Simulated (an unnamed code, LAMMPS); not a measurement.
# Glassy 68GeO2-29SrO-3Gd2O3 (mol %) (105 atoms): a short ab initio trajectory, part 2 of 3

Wanted: a short trajectory of glassy 68GeO2-29SrO-3Gd2O3 (mol %) (105 atoms) with its pair distributions.

unnamed code; Kohn-Sham DFT, PBE, PAW (set soft_2), plane waves.

The cell: 26 Ge, 11 Sr, 2 Gd and 66 O. The quench rate of 20 K/ps is orders of magnitude faster than experiment. The starting topology of bonds comes from the classical model. Without a Hubbard term or exact exchange, open shells on Gd are likely too delocalised. The Brillouin zone is sampled at Γ only, in a cell whose shortest periodic width is 12 Å.

So far: Starting point; Making the structure; Dynamics at 600 K.

## Step 3: Dynamics at 600 K (continued)

Rows from the run:

| time (fs) | T (K) | potential (meV/atom) |
| --- | --- | --- |
| 0.0 | 594 | 0.0 |
| 3.0 | 625 | -3.8 |
| 7.0 | 722 | -13.4 |
| 10.0 | 797 | -23.9 |
| 13.0 | 853 | -32.3 |
| 17.0 | 849 | -33.4 |
| 20.0 | 788 | -27.3 |
| 23.0 | 711 | -18.5 |
| 27.0 | 644 | -9.8 |
| 30.0 | 660 | -6.6 |
| 33.0 | 624 | -4.5 |
| 37.0 | 603 | -1.6 |
| 40.0 | 595 | 0.5 |
| 43.0 | 578 | 0.9 |
| 47.0 | 640 | -5.1 |
| 50.0 | 673 | -13.1 |

Mean square displacement from the first frame to the last: Ge 0.030 Å², Sr 0.032 Å², Gd 0.018 Å², O 0.090 Å².

Mean square displacement against time lag:

```
time lag (fs)  Gd (Å²)  Ge (Å²)   O (Å²)  Sr (Å²)
         1.00   9.4e-6   2.4e-5   1.1e-4   1.8e-5
         3.00   8.3e-5   2.2e-4   9.8e-4   1.6e-4
         4.00   1.5e-4   3.8e-4  0.00173   2.9e-4
         6.00   3.2e-4   8.5e-4  0.00385   6.5e-4
         8.00   5.7e-4  0.00147  0.00674  0.00115
        10.00   8.7e-4  0.00225   0.0103  0.00178
        11.00  0.00105  0.00270   0.0123  0.00214
        13.00  0.00146  0.00367   0.0167  0.00296
        15.00  0.00192  0.00477   0.0215  0.00390
        16.00  0.00217  0.00536   0.0241  0.00441
        18.00  0.00270  0.00660   0.0292  0.00552
        20.00  0.00327  0.00792   0.0345  0.00673
        22.00  0.00387  0.00932   0.0396  0.00805
        23.00  0.00419   0.0100   0.0422  0.00874
        25.00  0.00486   0.0115   0.0472   0.0102
```

Over the second half of 50 fs the temperature averages 624 K with swings of 28 K r.m.s. From first frame to last O has the largest mean square displacement, 0.090 Å² at the end; the farthest move is 0.68 Å. The count of bonds goes from 185 in the first frame to 187 in the last, by one set of cutoffs: 1 pairs passed out of them and 3 came within. The run spans 0.05 ps, too short for its means to be equilibrium values.

## Step 4: Structure statistics late in the run

The g(r) is a mean over the second half; what follows it is taken at the last frame.

Density 4.23 g/cm³, 15.78 Å³ an atom.

Mean of 14 frames. g(r), total and by pair (bins of 0.2 Å):

```
r (Å)  total   O-O  O-Ge  O-Sr  O-Gd  Ge-Ge  Ge-Sr
 1.60   0.33  0.00  1.06  0.00  0.00   0.00   0.00
 1.80   2.80  0.00  9.00  0.00  0.00   0.00   0.00
 2.00   0.70  0.00  2.21  0.00  0.41   0.00   0.00
 2.20   0.20  0.00  0.19  0.13  5.08   0.00   0.00
 2.40   0.63  0.12  0.00  3.85  3.12   0.00   0.00
 2.60   0.83  0.98  0.00  3.03  1.73   0.00   0.00
 2.80   1.04  2.17  0.00  1.31  0.41   0.00   0.00
 3.00   1.35  2.92  0.14  0.73  0.00   0.68   0.12
 3.20   0.95  1.39  0.35  0.54  0.17   1.92   1.18
 3.40   0.97  0.99  0.65  0.57  0.28   3.16   1.64
 3.60   0.93  0.75  0.68  0.74  0.18   1.46   3.21
 3.80   1.02  0.85  1.21  0.55  0.28   0.20   2.58
 4.00   1.02  0.65  1.56  0.64  0.90   0.69   1.36
 4.20   1.06  0.78  1.59  0.78  1.61   0.66   1.01
 4.40   1.08  0.57  1.67  1.19  1.68   1.00   1.31
 4.60   1.03  0.79  1.36  1.22  0.95   1.14   0.56
 4.80   0.92  0.81  1.00  1.23  1.21   0.66   0.91
 5.00   1.04  1.15  0.86  1.42  1.60   1.27   0.21
 5.20   1.10  1.21  0.79  1.43  1.85   1.41   0.70
 5.40   1.01  1.27  0.64  1.12  0.70   1.47   0.77
 5.60   1.12  1.52  0.89  0.92  0.12   0.83   0.88
 5.80   0.98  1.16  0.83  1.02  0.52   0.76   1.14
```

Bonds by pair of elements; cutoffs follow the first minimum of g(r), held within bounds set by covalent radii, and pairs that aren't listed don't count as bonded:

```csv
pair A-B,cutoff (Å),bonds,mean length (Å),spread (Å),shortest (Å),B about A,A about B
O-Ge,2.27,108,1.83,0.103,1.65,1.64,4.15
O-Sr,3.12,67,2.62,0.18,2.33,1.01,6.09
O-Gd,3.07,12,2.38,0.156,2.16,0.182,6
```

How many atoms have how many bonded neighbours:

| element | mean | 2 | 3 | 4 | 5 | 6 | 7 | 8 |
| --- | --- | --- | --- | --- | --- | --- | --- | --- |
| Gd | 6 | 0 | 0 | 0 | 0 | 2 | 0 | 0 |
| Ge | 4.15 | 0 | 0 | 23 | 2 | 1 | 0 | 0 |
| O | 2.83 | 23 | 31 | 12 | 0 | 0 | 0 | 0 |
| Sr | 6.09 | 0 | 0 | 0 | 3 | 5 | 2 | 1 |

Bond angles (no mean is given where the spread exceeds 20°):

```
  angle  count  mean (°)  spread (°)
 O-Sr-O    175         -           -
 O-Ge-O    173       108        16.2
Ge-O-Sr     90       114        18.8
Ge-O-Ge     42       132        14.3
Sr-O-Sr     34         -           -
```

Oxygen atoms by the number of network formers (Si, P, Ge, B, Al, As, Ga) bound to them:

```csv
network formers bound to O,O atoms,per cent
0,0,0
1,24,36.4
2,42,63.6
```

Network units: each former by its oxygen neighbours and how many of them bridge to another former:

| former | O neighbours | bridging O | atoms |
| --- | --- | --- | --- |
| Ge | 4 | 2 | 5 |
| Ge | 4 | 3 | 13 |
| Ge | 4 | 4 | 5 |
| Ge | 5 | 4 | 1 |
| Ge | 5 | 5 | 1 |
| Ge | 6 | 6 | 1 |

Bond length by coordination (bonds to H left out):

| element | coordination | atoms | mean bond length (Å) |
| --- | --- | --- | --- |
| Ge | 4 | 23 | 1.81 |
| Ge | 5 | 2 | 1.89 |
| Ge | 6 | 1 | 2.00 |
| O | 2 | 23 | 1.86 |
| O | 3 | 31 | 2.18 |
| O | 4 | 12 | 2.37 |
| Sr | 5 | 3 | 2.51 |
| Sr | 6 | 5 | 2.66 |
| Sr | 7 | 2 | 2.64 |
| Sr | 8 | 1 | 2.67 |

Rings of the network by King's shortest-path rule, up to 12 atoms, one path for each pair of neighbours; H, halogens, alkali and alkaline-earth atoms are left out, and the last column divides by all other atoms, bonded or not:

```csv
ring size (atoms),rings,per network atom
4,2,0.021
6,5,0.053
8,7,0.074
10,9,0.096
12,18,0.191
```

First main peaks of g(r), for some of the pairs, lie near 2.9 Å (O-O), 1.8 Å (O-Ge), 2.5 Å (O-Sr), 2.3 Å (O-Gd), 3.4 Å (Ge-Ge) and 3.6 Å (Ge-Sr). By these cutoffs all Gd atoms have 6, 88 % of Ge atoms have 4, 47 % of O atoms have 3 and 45 % of Sr atoms have 6 bonded neighbours. Counting bonds to Ge alone, not to Gd, 64 % of the oxygens join two of these atoms and 36 % one. The commonest Ge unit has 4 oxygens, 3 of them shared with other formers (13 of 26 atoms). Rings of 12 atoms are the most common (44 % of those counted); sizes run from 4 to 12, where the search stops.

## Step 5: Single point at the last frame

The last frame is solved once more, with the analyses that the dynamics left out.

Contents of input.yaml:

```yaml
crystal:
  lattice:
    - [11.834, 0.0, 0.0]
    - [0.0, 11.834, 0.0]
    - [0.0, 0.0, 11.834]
  atoms:
    - { symbol: Ge, position: [0.97755, 0.62851, 0.02549] }
    - { symbol: Ge, position: [0.33112, 0.79029, 0.55138] }
    - { symbol: Ge, position: [0.48692, 0.25855, 0.54996] }
    - { symbol: Ge, position: [0.60154, 0.80029, 0.22614] }
    - { symbol: Ge, position: [0.79283, 0.46016, 0.87461] }
    - { symbol: Ge, position: [0.65678, 0.07357, 0.26221] }
    - { symbol: Ge, position: [0.92758, 0.23915, 0.22564] }
    - { symbol: Ge, position: [0.0265, 0.10162, 0.72188] }
    - { symbol: Ge, position: [0.46774, 0.82988, 0.00885] }
    - { symbol: Ge, position: [0.52231, 0.5893, 0.61476] }
    - { symbol: Ge, position: [0.25468, 0.39346, 0.48184] }
    - { symbol: Ge, position: [0.8165, 0.75222, 0.51137] }
    - { symbol: Ge, position: [0.77952, 0.19511, 0.82242] }
    - { symbol: Ge, position: [0.8873, 0.48766, 0.5992] }
    - { symbol: Ge, position: [0.13155, 0.38345, 0.10656] }
    - { symbol: Ge, position: [0.58073, 0.80336, 0.76823] }
    - { symbol: Ge, position: [0.70543, 0.94736, 0.00851] }
    - { symbol: Ge, position: [0.15245, 0.29341, 0.84715] }
    - { symbol: Ge, position: [0.14562, 0.51022, 0.70887] }
    - { symbol: Ge, position: [0.93713, 0.7542, 0.24541] }
    - { symbol: Ge, position: [0.53753, 0.52738, 0.01187] }
    - { symbol: Ge, position: [0.43753, 0.3794, 0.81432] }
    - { symbol: Ge, position: [0.09116, 0.14893, 0.45129] }
    - { symbol: Ge, position: [0.97702, 0.98183, 0.0783] }
    - { symbol: Ge, position: [0.26101, 0.0106, 0.00472] }
    - { symbol: Ge, position: [0.19467, 0.63943, 0.3364] }
    - { symbol: Sr, position: [0.90369, 0.81731, 0.8148] }
    - { symbol: Sr, position: [0.71138, 0.49666, 0.36174] }
    - { symbol: Sr, position: [0.20282, 0.82481, 0.82962] }
    - { symbol: Sr, position: [0.07571, 0.87495, 0.5268] }
    - { symbol: Sr, position: [0.44014, 0.54288, 0.3031] }
    - { symbol: Sr, position: [0.3625, 0.01345, 0.28917] }
    - { symbol: Sr, position: [0.3153, 0.0799, 0.64809] }
    - { symbol: Sr, position: [0.67408, 0.25682, 0.08312] }
    - { symbol: Sr, position: [0.51398, 0.0958, 0.84064] }
    - { symbol: Sr, position: [0.4061, 0.26878, 0.10535] }
    - { symbol: Sr, position: [0.26092, 0.64446, 0.00906] }
    - { symbol: Gd, position: [0.78429, 0.21431, 0.50759], spin: -7.0 }
    - { symbol: Gd, position: [0.57742, 0.9511, 0.51559], spin: 7.0 }
    - { symbol: O, position: [0.91562, 0.78751, 0.60808] }
    - { symbol: O, position: [0.79478, 0.28961, 0.24825] }
    - { symbol: O, position: [0.30043, 0.02103, 0.86569] }
    - { symbol: O, position: [0.69243, 0.85942, 0.85689] }
    - { symbol: O, position: [0.67532, 0.52686, 0.93777] }
    - { symbol: O, position: [0.09261, 0.52868, 0.05753] }
    - { symbol: O, position: [0.1446, 0.18272, 0.75247] }
    - { symbol: O, position: [0.81928, 0.60164, 0.50854] }
    - { symbol: O, position: [0.05748, 0.4021, 0.78634] }
    - { symbol: O, position: [0.38496, 0.66838, 0.62996] }
    - { symbol: O, position: [0.39142, 0.34465, 0.43269] }
    - { symbol: O, position: [0.21355, 0.71921, 0.46971] }
    - { symbol: O, position: [0.04596, 0.68485, 0.33543] }
    - { symbol: O, position: [0.46758, 0.8352, 0.16886] }
    - { symbol: O, position: [0.69254, 0.81061, 0.53559] }
    - { symbol: O, position: [0.26954, 0.40599, 0.15114] }
    - { symbol: O, position: [0.18281, 0.03429, 0.43979] }
    - { symbol: O, position: [0.01267, 0.56565, 0.6261] }
    - { symbol: O, position: [0.47165, 0.66293, 0.04976] }
    - { symbol: O, position: [0.79489, 0.316, 0.91537] }
    - { symbol: O, position: [0.11251, 0.95812, 0.0099] }
    - { symbol: O, position: [0.26736, 0.43417, 0.62735] }
    - { symbol: O, position: [0.19511, 0.6232, 0.79006] }
    - { symbol: O, position: [0.54826, 0.55198, 0.48229] }
    - { symbol: O, position: [0.70333, 0.1123, 0.9255] }
    - { symbol: O, position: [0.86436, 0.94032, 0.98441] }
    - { symbol: O, position: [0.4532, 0.24426, 0.69197] }
    - { symbol: O, position: [0.54252, 0.15014, 0.23395] }
    - { symbol: O, position: [0.04874, 0.95895, 0.72312] }
    - { symbol: O, position: [0.29848, 0.31058, 0.83449] }
    - { symbol: O, position: [0.19869, 0.48102, 0.37793] }
    - { symbol: O, position: [0.13011, 0.27205, 0.99802] }
    - { symbol: O, position: [0.456, 0.11626, 0.51532] }
    - { symbol: O, position: [0.5534, 0.44259, 0.12922] }
    - { symbol: O, position: [0.73463, 0.06644, 0.13731] }
    - { symbol: O, position: [0.60175, 0.67444, 0.28673] }
    - { symbol: O, position: [0.89487, 0.53915, 0.94474] }
    - { symbol: O, position: [0.0211, 0.36142, 0.21243] }
    - { symbol: O, position: [0.01845, 0.88193, 0.20128] }
    [... 21 atom lines left out ...]
    - { symbol: O, position: [0.40864, 0.86935, 0.4556] }
    - { symbol: O, position: [0.97003, 0.12763, 0.57816] }
    - { symbol: O, position: [0.32058, 0.86465, 0.01209] }
    - { symbol: O, position: [0.7888, 0.46024, 0.71654] }
    - { symbol: O, position: [0.51433, 0.46283, 0.7065] }
    - { symbol: O, position: [0.45895, 0.78842, 0.85902] }
magnetization:
  spin_polarized: true
kpoints:
  mp_grid: { grid: [1, 1, 1] }
hamiltonian:
  xc: pbe
scf:
  occupations: { method: gaussian, width: 0.025 }
output:
  forces: true
  stress: true
  populations: intrinsic
  dos:
    method: { smearing: { sigma: 0.15 } }
    de: 0.1
    projected: { site_lists: { Gd: [Gd], Ge: [Ge], O: [O], Sr: [Sr] } }
  eigenvalues: true
  write_density: true
  write_potential: true
  volumetric_format: npy
  elf: true
```

Run with:

```
> dft run input.yaml --threads 8 --pin off --max-ram 15872MiB --backend cpu --events-out ev --progress --plain --runs-dir out
```

Numbers of over 12 decimals in the logs are rounded to 6 here.

The log of the run:

```text
Gd: projections on atomic orbitals take those of the free atom [Kr 4d10] 4f7 5s2 5p6 5d1 6s2, of charge +0.00 (hamiltonian.pseudopotentials.projection_atoms); the dataset's partial waves leave at most 2.5e-4 of an orbital's norm unspanned inside its sphere
[...]
Crystal: 105 atoms, lattice volume = 1657.275 Å³
Basis set: ecut = 420 eV, 32423 PW (Γ), exchange–correlation on 160×160×160 points (8 copies of the dense FFT grid, shifted against one another)
Bands: 565, of which v1, the nominal top of the filled ones, is band 453 counted from 1 (452 counted from 0)
Symmetry: 1 space group operations
[...]
k-points: 1
[...]
Starting moments: Σ|m| = 14 μB on 2 of 105 sites
Starting magnetic order: compensated ferrimagnet; no operation exchanges its spin sublattices
[...]
SCF iter   1: F=—  HF=-206940.935898 eV  |F-HF|=—  |Δ(HF+E_count)|=         —  Δρ=1.38e-1 (↑1.38e-1 ↓1.37e-1)  dr2=2.05e3  dr2_m=5.37e1  M=1.261 μB ∫|m|=3.049 μB  β_m=0.02  ethr=3.10e-3  ⟨swp⟩=8.0  Hψ=5448  notcnv=0  defer=58
[...]
spin=Collinear: Kerker preconditioning applied to the charge; magnetization (m = ρ↑ − ρ↓) channel mixes plain (no charge-response kernel on spin).
SCF iter   2: F=—  HF=-206908.888777 eV  |F-HF|=—  |Δ(HF+E_count)|=    3.20e1  Δρ=1.31e-1 (↑1.31e-1 ↓1.31e-1)  dr2=1.80e3  dr2_m=5.21e1  M=0.066 μB ∫|m|=1.808 μB  β_m=0.02  ethr=3.10e-3  ⟨swp⟩=2.5  Hψ=2181  notcnv=0  defer=151
[...]
SCF iter  54: F=-206804.514278 eV  HF=-206804.514278 eV  |F-HF|=1.37e-8  |Δ(HF+E_count)|=   1.55e-7  Δρ=8.12e-7 (↑8.12e-7 ↓7.71e-7)  dr2=4.12e-8  dr2_m=1.12e-10  M=0.000 μB ∫|m|=14.046 μB  ethr=1.10e-11  ⟨swp⟩=22.5  Hψ=11279  notcnv=0
SCF 1 converged in 54 iterations: F = -206804.514278 eV  dr2 = 4.12e-8
[...]
SCF converged after 54 iterations
Magnetization: 0.0000 μB (453.0000 up, 453.0000 down)
Absolute magnetization: 14.0478 μB (∫|ρ↑−ρ↓|, with the PAW one-centre terms)
[...]
Per-site moments (μB) at R_I (Å): [(1.4435019742153075e-6, 0.699328), (9.704830791712968e-5, 0.691050), (3.255610019015108e-5, 0.715907), (8.323597546927618e-5, 0.681832), (-2.157070316246693e-5, 0.716933), [...]
Free energy (F): -206804.514278 eV
[...]
Internal energy: -206804.514278 eV  (E = F + TS)
E sigma→0 (E₀):  -206804.514278 eV
Fermi energy:    6.235789 eV
[...]
--- Forces (eV/Å), atoms counted from 1 ---
  atom   1  Ge    -0.51996814    -1.95316512     1.42170933
  atom   2  Ge     0.98176429    -3.32803621    -1.21521332
  atom   3  Ge     1.31723292     1.47951042    -2.68123277
  atom   4  Ge     0.05660775     3.01321818    -1.51157935
  atom   5  Ge    -0.74139470     1.05067590    -1.47257735
  atom   6  Ge     1.04612494    -3.51665111     1.88966348
  atom   7  Ge     1.87083443    -0.75805253     1.58158256
  atom   8  Ge    -3.63836604     0.28422254     0.30890064
  atom   9  Ge    -0.14967607    -1.75225685     1.57625894
  atom  10  Ge    -1.42580616     0.49029260     3.29933677
  atom  11  Ge     0.29492126    -0.94568706     0.42659283
  atom  12  Ge     1.49501225    -1.48146116    -2.04648095
  atom  13  Ge     1.51183913    -1.89584580     0.51743061
  atom  14  Ge    -1.07530925     1.51889706    -0.70190150
[...]
atom 104  O     -0.58665760    -0.19036717     0.17088275
  atom 105  O      0.16495057    -0.35459608     0.36152559
  max |Σ_I F_I| component: 8.59e-5 eV/Å
--- Stress (GPa, compression-positive) ---
       -0.813297       0.757465       0.783355
        0.757465      -2.153792       0.041550
        0.783355       0.041550      -3.241035
  P = ⅓ Tr σ = -2.0694 GPa (-20.694 kbar)
--- Band table (eV) ---
[...]
--- intrinsic populations: 105 sites ---
  site symbol       q [e]    m [muB]
     0     Ge     12.5437     0.0000
     1     Ge     12.6025     0.0000
     2     Ge     12.5961     0.0002
[...]
104      O      6.8436     0.0005
  spilling = -0.000000 (of n_electrons = 906.000000)
```

Run time: 57 s. Hardware: 8 threads of AMD EPYC 9R45, shared host; peak memory 4.7 GiB; 7.2 min of CPU time.

The program notes that the stability of the SCF solution was not settled.

Read from the output:

| Quantity | Value |
| --- | --- |
| free energy | -206804.5143 eV |
| free energy per atom | -1969.5668 eV/atom |
| SCF cycles | 54 |
| pressure | -2.069 GPa |
| r.m.s. force component | 1.014 eV/Å |
| longest force | 4.189 eV/Å |
| Fermi energy | 6.236 eV |
| gap (highest filled to lowest empty level) | 1.331 eV |
| absolute moment | 14.05 μB |

Neighbours are counted within 2.27 Å (O-Ge), 3.12 Å (O-Sr), 3.07 Å (O-Gd), the cutoffs taken from the dynamics.

Length of the force by element and coordination:

```csv
element,coordination,atoms,mean length of the force (eV/Å),spread,least,most
Gd,all,2,0.862,0.439,0.423,1.30
Ge,all,26,2.37,1.03,0.160,4.19
Ge,4,23,2.53,0.943,1.03,4.19
Ge,5,2,1.26,1.10,0.160,2.36
Ge,6,1,1.02,0,1.02,1.02
O,all,66,1.27,0.672,0.200,3.81
O,2,23,1.32,0.662,0.306,3.06
O,3,31,1.14,0.543,0.200,2.53
O,4,12,1.50,0.886,0.395,3.81
Sr,all,11,1.01,0.346,0.497,1.62
Sr,5,3,0.901,0.123,0.782,1.07
Sr,6,5,0.986,0.419,0.497,1.62
Sr,7,2,1.17,0.384,0.786,1.55
Sr,8,1,1.11,0,1.11,1.11
```

Intrinsic-atomic-orbital charges by element and coordination:

```csv
element,coordination,atoms,mean charge (e),spread,least,most
Gd,all,2,1.12,0.0203,1.10,1.14
Ge,all,26,1.44,0.0372,1.36,1.52
Ge,4,23,1.44,0.0389,1.36,1.52
Ge,5,2,1.43,0.0071,1.43,1.44
Ge,6,1,1.41,0,1.41,1.41
O,all,66,-0.897,0.125,-1.19,-0.749
O,2,23,-0.800,0.0591,-1.05,-0.749
O,3,31,-0.908,0.0999,-1.14,-0.749
O,4,12,-1.05,0.102,-1.19,-0.819
Sr,all,11,1.78,0.0116,1.76,1.80
Sr,5,3,1.79,0.0142,1.77,1.80
Sr,6,5,1.78,0.0103,1.76,1.79
Sr,7,2,1.78,0.0026,1.77,1.78
Sr,8,1,1.77,0,1.77,1.77
```

Magnetic moments by element and coordination:

```
element  coordination  atoms  mean moment (μB)  spread    least    most
     Gd           all      2            -0.014    6.75    -6.77    6.74
     Ge           all     26                 0  1.0e-4  -1.0e-4  3.0e-4
     Ge             4     23                 0  1.0e-4  -1.0e-4  3.0e-4
     Ge             5      2                 0       0        0       0
     Ge             6      1                 0       0        0       0
      O           all     66            1.0e-4  9.0e-4  -0.0034  0.0032
      O             2     23            2.0e-4  8.0e-4  -5.0e-4  0.0032
      O             3     31           -1.0e-4   0.001  -0.0034   0.002
      O             4     12            3.0e-4  8.0e-4  -1.0e-4  0.0028
     Sr           all     11                 0       0        0  1.0e-4
     Sr             5      3                 0       0        0       0
     Sr             6      5                 0       0        0  1.0e-4
     Sr             7      2                 0       0        0       0
     Sr             8      1                 0       0        0       0
```

Density of states as counts of states in windows of 1 eV (from the Fermi level), total and the larger projections:

| from (eV) | to (eV) | total up | total down | O p | Ge p | Ge s | Gd f |
| --- | --- | --- | --- | --- | --- | --- | --- |
| -10 | -9 | 6.2 | 6.2 | 6.7 | 0.6 | 4.1 | 0.0 |
| -9 | -8 | 7.3 | 7.3 | 8.1 | 0.9 | 4.0 | 0.0 |
| -8 | -7 | 7.4 | 7.4 | 8.5 | 1.2 | 3.3 | 0.0 |
| -7 | -6 | 10.6 | 10.7 | 14.8 | 4.1 | 1.1 | 0.0 |
| -6 | -5 | 20.9 | 20.8 | 30.8 | 7.4 | 0.6 | 0.1 |
| -5 | -4 | 27.9 | 27.9 | 44.2 | 6.8 | 0.4 | 0.4 |
| -4 | -3 | 45.0 | 44.8 | 70.3 | 3.1 | 0.2 | 11.8 |
| -3 | -2 | 53.2 | 53.5 | 99.6 | 1.4 | 0.2 | 1.6 |
| -2 | -1 | 22.3 | 22.2 | 42.5 | 0.4 | 0.0 | 0.3 |
| -1 | 0 | 1.0 | 1.0 | 1.9 | 0.0 | 0.0 | 0.0 |
| 0 | 1 | 1.0 | 1.0 | 0.5 | 0.1 | 0.6 | 0.0 |
| 1 | 2 | 6.8 | 7.0 | 1.9 | 0.5 | 2.0 | 8.5 |
| 2 | 3 | 10.6 | 10.5 | 5.1 | 2.1 | 5.5 | 5.1 |
| 3 | 4 | 11.0 | 10.6 | 5.5 | 4.0 | 5.6 | 0.1 |
| 4 | 5 | 21.3 | 21.2 | 6.0 | 7.7 | 4.3 | 0.0 |

Between -26 and -10 eV lie 475 more states.

The levels nearest the highest filled one (over half full), pooled over k-points and spins:

| level less the highest filled one (eV) | occupation |
| --- | --- |
| -0.637 | 1 |
| -0.635 | 1 |
| -0.626 | 1 |
| -0.606 | 1 |
| -0.0127 | 1 |
| 0 | 1 |
| 1.33 | 0 |
| 1.33 | 0 |
| 2.26 | 0 |
| 2.26 | 0 |
| 2.40 | 0 |
| 2.42 | 0 |

[end of part 2 of 3]

[Logs are printed without paths, hosts, clocks, repeated set-up lines and the standing remarks that a program may print on its own settings, such as how far it seeks lower states.]

[Hosts, paths, dates, database ids (printed as entryN), source tags and the programs' standing remarks are cut or masked in the printed files.]
